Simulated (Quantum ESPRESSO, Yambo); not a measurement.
# Excitons of Bi (buckled honeycomb monolayer) on ever denser meshes, part 3 of 3

Aim: follow the lowest exciton of Bi (buckled honeycomb monolayer) as the mesh is refined.

Quantum ESPRESSO 7.5 and Yambo 5.3.0; PBE and many-body steps on it, plane waves. Known limits of the many-body steps: not at the basis limit; no spin-orbit coupling; bindings not settled in the k mesh.

So far. Step 10 (Finite momentum (q 3)): The lowest state lies at 1.099 eV.

## 12. One G vector in the direct term

Level of this step: Bethe-Salpeter equation on PBE with a scissors shift, plane waves, norm-conserving pseudopotentials (Yambo).

Input file bse9.in:

```
optics
bss
bse
em1s
dipoles
rim_cut
rim_w
RandQpts= 3000000
RandGvec= 100 RL
CUTGeo= "slab z"
RandGvecW= 9 RL
Chimod= "HARTREE"
BSKmod= "SEX"
BSEmod= "resonant"
BSSmod= "d"
BSENGexx= 30 Ry
BSENGBlk= 1 RL
% BSEQptR
 1 | 1 |
%
% BSEBands
 21 | 26 |
%
% BEnRange
 0 | 4 | eV
%
% BDmRange
 0.1 | 0.1 | eV
%
BEnSteps= 81
% BLongDir
 1 | 0 | 0 |
%
% BndsRnXs
 1 | 96 |
%
NGsBlkXs= 6 Ry
% LongDrXs
 1 | 1 | 0 |
%
% KfnQP_E
 0.462 | 1.0 | 1.0 |
%
WRbsWF
```

Launch:

```bash
$ OMP_NUM_THREADS=1 mpirun -n 4 yambo -F bse9.in -J bse9,bse2_W -C bse9 > bse9.log
```

Log:

```text
 Yambo, version 5.3.0

 [02] CORE Variables Setup
 =========================

  [... cell, symmetries and grids as in the set-up ...]

  [02.05] Energies & Occupations
  ==============================

  [X] === General ===
  [X] Electronic Temperature                        :  0.000000  0.000000 [eV K]
  [X] Bosonic    Temperature                        :  0.000000  0.000000 [eV K]
  [X] Finite Temperature mode                       : no
  [X] El. density                                   :  0.19961E+24 [cm-3]
  [X] Fermi Level                                   :  0.550015 [eV]

  [X] === Gaps and Widths ===
  [X] Conduction Band Min                           :  0.570326 [eV]
  [X] Valence Band Max                              :  0.000000 [eV]
  [X] Filled Bands                                  :  23
  [X] Empty Bands                                   :   24  180
  [X] Direct Gap                                    :  0.570326 [eV]
  [X] Direct Gap localized at k                     :  1
  [X] Indirect Gap                                  :  0.570326 [eV]
  [X] Indirect Gap between kpts                     :  1  1
  [X] Last valence band width                       :  1.915096 [eV]
  [X] 1st conduction band width                     :  1.328704 [eV]

 [03] Transferred momenta grid and indexing
 ==========================================

 IBZ Q-points                                      :   7
 BZ  Q-points                                      :   36

 K/Q-points units:
 rlu = crystal or reduced units; cc = cartesian coordinates; iku = interal k-units

 Q [1]          [rlu]:  0.000000  0.000000  0.000000
 Q [2]          [rlu]:  0.60320E-17  0.16667       0.0000
 Q [3]          [rlu]:  0.12064E-16  0.33333       0.0000
[...]
[K+QP] Conduction Band Min                        :  1.032326 [eV]
  [K+QP] Valence Band Max                           :  0.000000 [eV]
  [K+QP] Filled Bands                               :  23
  [K+QP] Empty Bands                                :   24  180
  [K+QP] Direct Gap                                 :  1.032326 [eV]
  [K+QP] Direct Gap localized at k                  :  1
  [K+QP] Indirect Gap                               :  1.032326 [eV]
  [K+QP] Indirect Gap between kpts                  :  1  1
  [K+QP] Last valence band width                    :  1.915096 [eV]
  [K+QP] 1st conduction band width                  :  1.328704 [eV]

  [coarse-grid] Minimum Bare Gap        [ev]:  0.570326
  [coarse-grid] Minimum Gap Correction  [ev]:  0.462000

  Eqp @ K [1]
  -153.0188 -153.0186  -91.1036  -91.1036  -91.0997  -91.0997  -91.0783  -91.0748
  -22.56711 -22.56711 -22.44202 -22.44202 -22.41791 -22.27124 -22.27124 -22.25481
   -22.1627     -22.1627     -12.2541     -8.39649    -0.702412    -0.146902E-7   0.00000      1.03233
[...]
Eqp @ K [2]
[...]
Eqp @ K [3]
[...]
Eqp @ K [4]
[...]
Eqp @ K [5]
[...]
Eqp @ K [6]
[...]
Eqp @ K [7]
[...]
8.03672   8.40761   8.40761   8.51549  10.53399  10.53399  10.83903  11.08398
   11.08398  11.74408  12.29483  12.34089  12.34089  15.08675  15.08675  15.56383

 [07] Dipoles
 ============

  [07.01] Setup: observables and procedures
  =========================================

  [WARNING] [r,Vnl^pseudo] included in position and velocity dipoles.

  [WARNING] In case H contains other non local terms, these are neglected

 [08] Static Dielectric Matrix
 =============================

    [09.01.05.03] Main kernel loop
    ==============================

    [09.01.05.04] Wave-Function Phases
    ==================================

    [BSE] WF phases found       :  75.39683 [o/o]

   [09.01.06] BSE solver(s) @q1
   ============================

   [09.01.07] Diago Solver @q1
   ===========================

 [12] Game Over & Game summary
```

The run ended normally, though the input holds a fault or crude settings.

The fault put into this input: one G vector in the direct term.

## 13. Empty states on the mesh, 9×9×1 mesh, 62 bands

This step: Quantum ESPRESSO 7.5; DFT, PBE, plane waves, norm-conserving pseudopotentials.

Input file pw.in:

```
&control
  calculation = 'nscf'
  prefix = 'x'
  outdir = 'o'
  pseudo_dir = 'pseudo'
/
&system
  ibrav = 0
  nat = 2
  ntyp = 1
  ecutwfc = 76.0
  nbnd = 62
  force_symmorphic = .true.
/
&electrons
  conv_thr = 1e-9
  electron_maxstep = 80
  diago_full_acc = .true.
  diago_thr_init = 5e-6
/
ATOMIC_SPECIES
  Bi 208.98 Bi.upf
CELL_PARAMETERS angstrom
  4.3596855297 0.0000000001 0.0000000000
  -2.1798427649 3.7755984212 0.0000000000
  0.0000000000 0.0000000000 14.0000000000
ATOMIC_POSITIONS crystal
  Bi 0.3333333333 0.6666666667 0.4385682884
  Bi 0.6666666667 0.3333333333 0.5614317116
K_POINTS automatic
  9 9 1 0 0 0
```

Launch:

```bash
$ OMP_NUM_THREADS=1 mpirun -n 4 pw.x -nk 4 -in pw.in > pw.out
```

Log:

```text
[banner, memory and clock lines left out]
Program PWSCF v.7.5 starts

     Atomic positions and unit cell read from directory:
     o/x.save/

     Message from routine setup:
     using ibrav=0 with symmetry is DISCOURAGED, use correct ibrav instead

     G-vector sticks info

     bravais-lattice index     =            0
     lattice parameter (alat)  =       8.2386  a.u.
     unit-cell volume          =    1555.1261 (a.u.)^3
     number of atoms/cell      =            2
     number of atomic types    =            1
     number of electrons       =        46.00
[...]
16.6521  16.8845  17.1955  17.2468  17.2639  17.6470

          k =-0.0000 0.2566 0.0000 ( 17420 PWs)   bands (ev):

  -152.4688-152.4686 -90.5537 -90.5533 -90.5501 -90.5496 -90.5279 -90.5251
[...]
12.0638  12.8494  12.8659  13.0520  13.3810  13.5585  13.7062  13.9615
    14.3069  14.3137  15.0787  15.7976  15.9855  16.2858  16.5295  16.7182
    17.4910  17.5571  17.8223  17.8442  18.1105  18.3402

          k =-0.0000 0.3849 0.0000 ( 17420 PWs)   bands (ev):

     [... further k-points ...]

     highest occupied, lowest unoccupied level (ev):     0.5500    1.1203

     XML data file, pseudopotentials, collected wavefunctions
```

It took 28 s on 4 MPI ranks; peak memory 0.73 GiB.

Numbers from this step:

| Quantity | Value |
| --- | --- |
| gap | 0.5703 eV |
| k of the valence top | 0, 0, 0 |
| k of the conduction bottom | 0, 0, 0 |
| least direct gap | 0.5703 eV |
| k points computed | 12 |
| lowest point of the top converged band, above the valence top | 17.10 eV |

On this mesh the gap is 0.570 eV.

## 14. Conversion and set-up

This step: Yambo 5.3.0; conversion and set-up on PBE, plane waves, norm-conserving pseudopotentials.

Launch:

```bash
$ (cd o/x.save; p2y > p2y.log; mv SAVE ../..); yambo > setup.log
```

Log:

```text
 Yambo, version 5.3.0

 [02] CORE Variables Setup
 =========================

  [02.01] Unit cells
  ==================

  Cell kind             :  HCP
  Atoms in the cell     :  Bi
  number of Bi atoms    :  2

  List of atomic masses
  Mass of Bi    :  208.9800

  List of atomic coordinates    : [cc]
  Bi1       : -0.47492E-09   4.7566       11.603      order 1
  Bi2       :   4.11931   2.37828  14.85333  order 2

  Alat factors          :   8.23861   7.13485  26.45617 [a.u.]
  Direct lattice volume :   1555.13    [a.u.]
  Direct lattice vectors:  A[ 1 ]  A[ 2 ]  A[ 3 ]
[...]
K/Q-points units:
 rlu = crystal or reduced units; cc = cartesian coordinates; iku = interal k-units

 Q [ 1]         [rlu]:  0.000000  0.000000  0.000000
 Q [ 2]         [rlu]:  0.40213E-17  0.11111       0.0000
 Q [ 3]         [rlu]:  0.80427E-17  0.22222       0.0000
[...]
Q [ 8]         [rlu]:  0.111111  0.333333  0.000000
 Q [ 9]         [rlu]:  0.111111  0.444444  0.000000
 Q [10]         [rlu]:  0.222222  0.222222  0.000000
 Q [11]         [rlu]:  0.222222  0.333333  0.000000
 Q [12]         [rlu]:  0.333333  0.333333  0.000000

  [03.01] X indexes
  =================

   [03.01.01] Sigma indexes
   ========================

 [06] Game Over & Game summary
```

## 15. k mesh (9×9×1)

This step: Bethe-Salpeter equation on PBE with a scissors shift, plane waves, norm-conserving pseudopotentials.

Input file bse10.in:

```
optics
bss
bse
em1s
dipoles
rim_cut
rim_w
RandQpts= 3000000
RandGvec= 100 RL
CUTGeo= "slab z"
RandGvecW= 9 RL
Chimod= "HARTREE"
BSKmod= "SEX"
BSEmod= "resonant"
BSSmod= "d"
BSENGexx= 30 Ry
BSENGBlk= 4 Ry
% BSEQptR
 1 | 1 |
%
% BSEBands
 21 | 26 |
%
% BEnRange
 0 | 5 | eV
%
% BDmRange
 0.1 | 0.1 | eV
%
BEnSteps= 101
% BLongDir
 1 | 0 | 0 |
%
% BndsRnXs
 1 | 62 |
%
NGsBlkXs= 4 Ry
% LongDrXs
 1 | 1 | 0 |
%
% KfnQP_E
 0.462 | 1.0 | 1.0 |
%
WRbsWF
```

Launch:

```bash
$ OMP_NUM_THREADS=1 mpirun -n 4 yambo -F bse10.in -J bse10 -C bse10 > bse10.log
```

Log:

```text
 Yambo, version 5.3.0

 [02] CORE Variables Setup
 =========================

  [... cell, symmetries and grids as in the set-up ...]

  [02.05] Energies & Occupations
  ==============================

  [X] === General ===
  [X] Electronic Temperature                        :  0.000000  0.000000 [eV K]
  [X] Bosonic    Temperature                        :  0.000000  0.000000 [eV K]
  [X] Finite Temperature mode                       : no
  [X] El. density                                   :  0.19961E+24 [cm-3]
[...]
< -Wc [G = 9,G`=0] >-0.295917E-5  0.00000 * < -Wc [G = 10,G`=0] >-0.259287E-5  0.00000
     < -Wc [G = 11,G`=0] >-0.272567E-5  0.00000 * < -Wc [G = 12,G`=0] >-0.295127E-5  0.00000
     < -Wc [G = 13,G`=0] >-0.272338E-5  0.00000

    [09.01.05.04] Screened interaction header I/O
    =============================================

    [09.01.05.05] Main kernel loop
    ==============================

    [09.01.05.06] Wave-Function Phases
    ==================================

    [BSE] WF phases found       :  84.72222 [o/o]

   [09.01.06] BSE solver(s) @q1
   ============================

   [09.01.07] Diago Solver @q1
   ===========================

 [12] Game Over & Game summary
```

Numbers from this step:

* transitions in the window: 729
* direct gap of the transition levels: 1.032 eV
* lowest state: 0.6009 eV
* first strong exciton (over a fiftieth of the strongest listed): 0.6009 eV
* binding of the lowest state below the direct gap: 0.4314 eV

The lowest state lies at 0.601 eV, 0.431 eV under the direct gap.

The window of bands is narrower than in the first exciton run, so this row is not like for like with it.

## 16. Empty states on the mesh, 12×12×1 mesh, 62 bands

This step: Quantum ESPRESSO 7.5; DFT, PBE, plane waves, norm-conserving pseudopotentials.

Changes to pw.in since step 13:

```diff
@@ -30,2 +30,2 @@
 K_POINTS automatic
-  9 9 1 0 0 0
+  12 12 1 0 0 0
```

Launch:

```bash
$ OMP_NUM_THREADS=1 mpirun -n 4 pw.x -nk 4 -in pw.in > pw.out
```

Log:

```text
[banner, memory and clock lines left out]
Program PWSCF v.7.5 starts

     Atomic positions and unit cell read from directory:
     o/x.save/

     Message from routine setup:
     using ibrav=0 with symmetry is DISCOURAGED, use correct ibrav instead

     G-vector sticks info

     bravais-lattice index     =            0
     lattice parameter (alat)  =       8.2386  a.u.
     unit-cell volume          =    1555.1261 (a.u.)^3
     number of atoms/cell      =            2
     number of atomic types    =            1
     number of electrons       =        46.00
[...]
16.5493  16.8266  17.0283  17.1235  17.4253  17.4596

          k =-0.0000 0.1925 0.0000 ( 17430 PWs)   bands (ev):

  -152.4688-152.4686 -90.5536 -90.5534 -90.5500 -90.5497 -90.5281 -90.5250
[...]
12.1864  12.7642  12.9804  13.1349  13.2430  13.6373  13.8924  13.9950
    14.5040  14.8184  15.0362  15.0954  16.1631  16.2858  16.6962  16.7948
    17.0230  17.0977  17.1345  17.2784  17.5540  18.5870

          k =-0.0000 0.2887 0.0000 ( 17418 PWs)   bands (ev):

     [... further k-points ...]

     highest occupied, lowest unoccupied level (ev):     0.5500    1.1203

     XML data file, pseudopotentials, collected wavefunctions
```

Wall time 50 s (4 MPI ranks); peak memory 0.73 GiB.

Numbers from this step:

| Property | Result |
| --- | --- |
| gap | 0.5703 eV |
| k of the valence top | 0, 0, 0 |
| k of the conduction bottom | 0, 0, 0 |
| least direct gap | 0.5703 eV |
| k points computed | 19 |
| lowest point of the top converged band, above the valence top | 16.91 eV |

On this mesh the gap is 0.570 eV.

## 17. Conversion and set-up

This step: Yambo 5.3.0; conversion and set-up on PBE, plane waves, norm-conserving pseudopotentials.

Launch:

```bash
$ (cd o/x.save; p2y > p2y.log; mv SAVE ../..); yambo > setup.log
```

Log:

```text
 Yambo, version 5.3.0

 [02] CORE Variables Setup
 =========================

  [02.01] Unit cells
  ==================

  Cell kind             :  HCP
  Atoms in the cell     :  Bi
  number of Bi atoms    :  2

  List of atomic masses
  Mass of Bi    :  208.9800

  List of atomic coordinates    : [cc]
  Bi1       : -0.47492E-09   4.7566       11.603      order 1
  Bi2       :   4.11931   2.37828  14.85333  order 2

  Alat factors          :   8.23861   7.13485  26.45617 [a.u.]
  Direct lattice volume :   1555.13    [a.u.]
  Direct lattice vectors:  A[ 1 ]  A[ 2 ]  A[ 3 ]
[...]
rlu = crystal or reduced units; cc = cartesian coordinates; iku = interal k-units

 Q [ 1]         [rlu]:  0.000000  0.000000  0.000000
 Q [ 2]         [rlu]:  0.30160E-17  0.83333E-01   0.0000
 Q [ 3]         [rlu]:  0.60320E-17  0.16667       0.0000
[...]
Q [ 8]         [rlu]:  0.083333  0.083333  0.000000
 Q [ 9]         [rlu]:  0.083333  0.166667  0.000000
 Q [10]         [rlu]:  0.083333  0.250000  0.000000
     [... 7 further rows ...]
 Q [18]         [rlu]:  0.250000  0.333333  0.000000
 Q [19]         [rlu]:  0.333333  0.333333  0.000000

  [03.01] X indexes
  =================

   [03.01.01] Sigma indexes
   ========================

 [06] Game Over & Game summary
```

## 18. k mesh (12×12×1)

This step: Bethe-Salpeter equation on PBE with a scissors shift, plane waves, norm-conserving pseudopotentials.

bse11.in, as its differences from bse10.in of step 15:

```diff
@@ -24,3 +24,3 @@
 % BEnRange
- 0 | 5 | eV
+ 0 | 4 | eV
 %
@@ -29,3 +29,3 @@
 %
-BEnSteps= 101
+BEnSteps= 81
 % BLongDir
```

Launch:

```bash
$ OMP_NUM_THREADS=1 mpirun -n 4 yambo -F bse11.in -J bse11 -C bse11 > bse11.log
```

Log:

```text
 Yambo, version 5.3.0

 [02] CORE Variables Setup
 =========================

  [... cell, symmetries and grids as in the set-up ...]

  [02.05] Energies & Occupations
  ==============================

  [X] === General ===
  [X] Electronic Temperature                        :  0.000000  0.000000 [eV K]
  [X] Bosonic    Temperature                        :  0.000000  0.000000 [eV K]
  [X] Finite Temperature mode                       : no
  [X] El. density                                   :  0.19961E+24 [cm-3]
[...]
< -Wc [G = 9,G`=0] >-0.175518E-5  0.00000 * < -Wc [G = 10,G`=0] >-0.145579E-5  0.00000
     < -Wc [G = 11,G`=0] >-0.156015E-5  0.00000 * < -Wc [G = 12,G`=0] >-0.175573E-5  0.00000
     < -Wc [G = 13,G`=0] >-0.156136E-5  0.00000

    [09.01.05.04] Screened interaction header I/O
    =============================================

    [09.01.05.05] Main kernel loop
    ==============================

    [09.01.05.06] Wave-Function Phases
    ==================================

    [BSE] WF phases found       :  87.71930 [o/o]

   [09.01.06] BSE solver(s) @q1
   ============================

   [09.01.07] Diago Solver @q1
   ===========================

 [12] Game Over & Game summary
```

This step gave:

- transitions in the window: 1296
- direct gap of the transition levels: 1.032 eV
- lowest state: 0.6125 eV
- first strong exciton (over a fiftieth of the strongest listed): 0.6125 eV
- binding of the lowest state below the direct gap: 0.4198 eV

The lowest state lies at 0.613 eV, 0.420 eV under the direct gap.

Sheet polarisability (bohr); field along x; broadening 0.1 eV; transition window only. Limits: finite bands, cutoff and mesh; no spin-orbit coupling; exciton not shown settled in the k mesh. Im polarisability of the sheet against photon energy; read off at these points:

```csv
photon energy (eV),BSE,no electron-hole interaction
0.00,1.47,0.534
0.15,2.34,0.681
0.30,4.49,0.915
0.40,8.36,1.16
0.55,31.5,1.81
0.60,43.0,2.17
0.70,25.3,3.36
0.85,7.88,8.73
0.95,5.38,21.8
1.10,5.21,25.3
1.25,10.1,7.23
1.40,24.7,3.95
1.50,15.3,3.68
1.65,19.0,5.54
1.80,41.9,16.2
1.95,19.0,11.2
2.05,17.3,9.29
2.15,20.6,15.0
2.20,18.5,21.3
2.35,11.9,20.5
2.50,17.5,16.7
2.55,19.7,20.9
2.60,18.3,24.3
2.75,11.3,13.5
2.90,15.5,14.8
3.05,16.0,21.7
3.15,13.8,16.3
3.30,8.29,14.9
3.45,9.07,13.1
3.60,8.84,15.4
3.70,8.10,16.4
3.85,5.67,15.6
4.00,4.79,11.0
```

The window of bands is narrower than in the first exciton run, so this row is not like for like with it.

## 19. The runs together

```csv
run,mesh,transitions,broadening (eV),direct gap (eV),lowest state (eV),binding (eV),tallest peak (eV),height
excitons,6×6×1,648,0.1,1.032,0.644,0.388,0.65,157
levels from G0W0,6×6×1,324,0.1,1.032,0.644,0.388,0.65,156
triplet (no exchange term),6×6×1,324,0.1,1.032,0.624,0.408,-,-
beyond Tamm-Dancoff,6×6×1,324,0.1,1.032,0.643,0.390,0.65,149
finite momentum (q 2),6×6×1,324,0.1,-,1.118,-,1.95,0.443
finite momentum (q 3),6×6×1,324,0.1,-,1.099,-,3.75,0.361
RPA with local fields (no direct term),6×6×1,648,0.1,1.032,-,-,1.05,140
k mesh (9×9×1),9×9×1,729,0.1,1.032,0.601,0.431,0.60,72.9
k mesh (12×12×1),12×12×1,1296,0.1,1.032,0.613,0.420,0.60,43.0
```

## 20. Outcome

```json
{
  "excitons": "lowest state 0.644 eV (not settled in the k mesh)",
  "levels from G0W0": "lowest state 0.644 eV (not settled in the k mesh)",
  "triplet (no exchange term)": "lowest state 0.624 eV (not settled in the k mesh)",
  "beyond Tamm-Dancoff": "lowest state 0.643 eV (not settled in the k mesh)",
  "finite momentum (q 2)": "lowest state 1.118 eV (not settled in the k mesh)",
  "finite momentum (q 3)": "lowest state 1.099 eV (not settled in the k mesh)",
  "RPA with local fields (no direct term)": "tallest peak 1.1 eV",
  "k mesh (9×9×1)": "lowest state 0.601 eV (not settled in the k mesh)",
  "k mesh (12×12×1)": "lowest state 0.613 eV (not settled in the k mesh)"
}
```

What this shows: On the 6×6×1 mesh the lowest exciton lies at 0.644 eV, 0.388 eV below the direct gap. The binding falls with the mesh: 0.43 eV on 9×9×1 and 0.42 eV on 12×12×1. A line in one over the number of k points through the two densest ends at 0.40 eV, a rough limit. Levels from G0W0, against «excitons (6×6×1)»: the lowest state stays within 0.01 eV (keys changed: BSEBands, BEnRange, KfnQP_E, BEnSteps and the band window). Triplet (no exchange term), against «excitons (6×6×1)»: the lowest state moves by −0.020 eV (keys changed: BSEBands, BSENGexx, BEnRange, BEnSteps and the band window). Triplets are dark. Beyond Tamm-Dancoff, against «excitons (6×6×1)»: the lowest state stays within 0.01 eV (keys changed: BSEBands, BSEmod, BEnRange, BEnSteps and the band window). Finite momentum (q 2), against «excitons (6×6×1)»: the lowest state moves by +0.474 eV (keys changed: BSEBands, BSEQptR, BEnRange, BEnSteps and the band window). Finite momentum (q 3), against «excitons (6×6×1)»: the lowest state moves by +0.455 eV (keys changed: BSEBands, BSEQptR, BEnRange, BEnSteps and the band window). RPA with local fields (no direct term), against «excitons (6×6×1)»: the tallest peak goes from 0.65 eV to 1.05 eV (keys changed: BSKmod, BSSmod and BSHayTrs). k mesh (9×9×1), against «excitons (6×6×1)»: the lowest state moves by −0.043 eV (keys changed: BndsRnXs, NGsBlkXs, BSEBands, BSENGBlk, BEnRange, BEnSteps, the mesh and the band window). k mesh (12×12×1), against «k mesh (9×9×1)»: the lowest state moves by +0.012 eV (keys changed: BEnRange, BEnSteps and the mesh). A rigid shift treats all transitions alike. In the G0W0 table the openings from the upper filled bands to the empty bands at the same k run from +0.46 to +0.91 eV (median +0.69), where the shift is +0.46 eV, so peaks stand off by such differences. Lines within a few meV of each other can be one level split by numerical noise, or distinct levels. Screening is static and electronic alone, and only transitions inside the band window count. Where an edge is built on 6p states of lead, bismuth or thallium, scalar-relativistic gaps usually stand too wide, by a few tenths to over one eV. The many-body steps are scalar-relativistic: spin-orbit coupling is not in them.

[Paths, hosts, dates, memory and timing lines, banners, echoed tables and standing remarks are left out of the program output.]

[Logs are printed without paths, hosts, clocks, repeated set-up lines and the standing remarks that a program may print on its own settings, such as how far it seeks lower states.]

[Runs of the session that timed out or met a known fault of the program may be left out.]

[Hosts, paths, dates, database ids (printed as entryN), source tags and the programs' standing remarks are cut or masked in the printed files.]
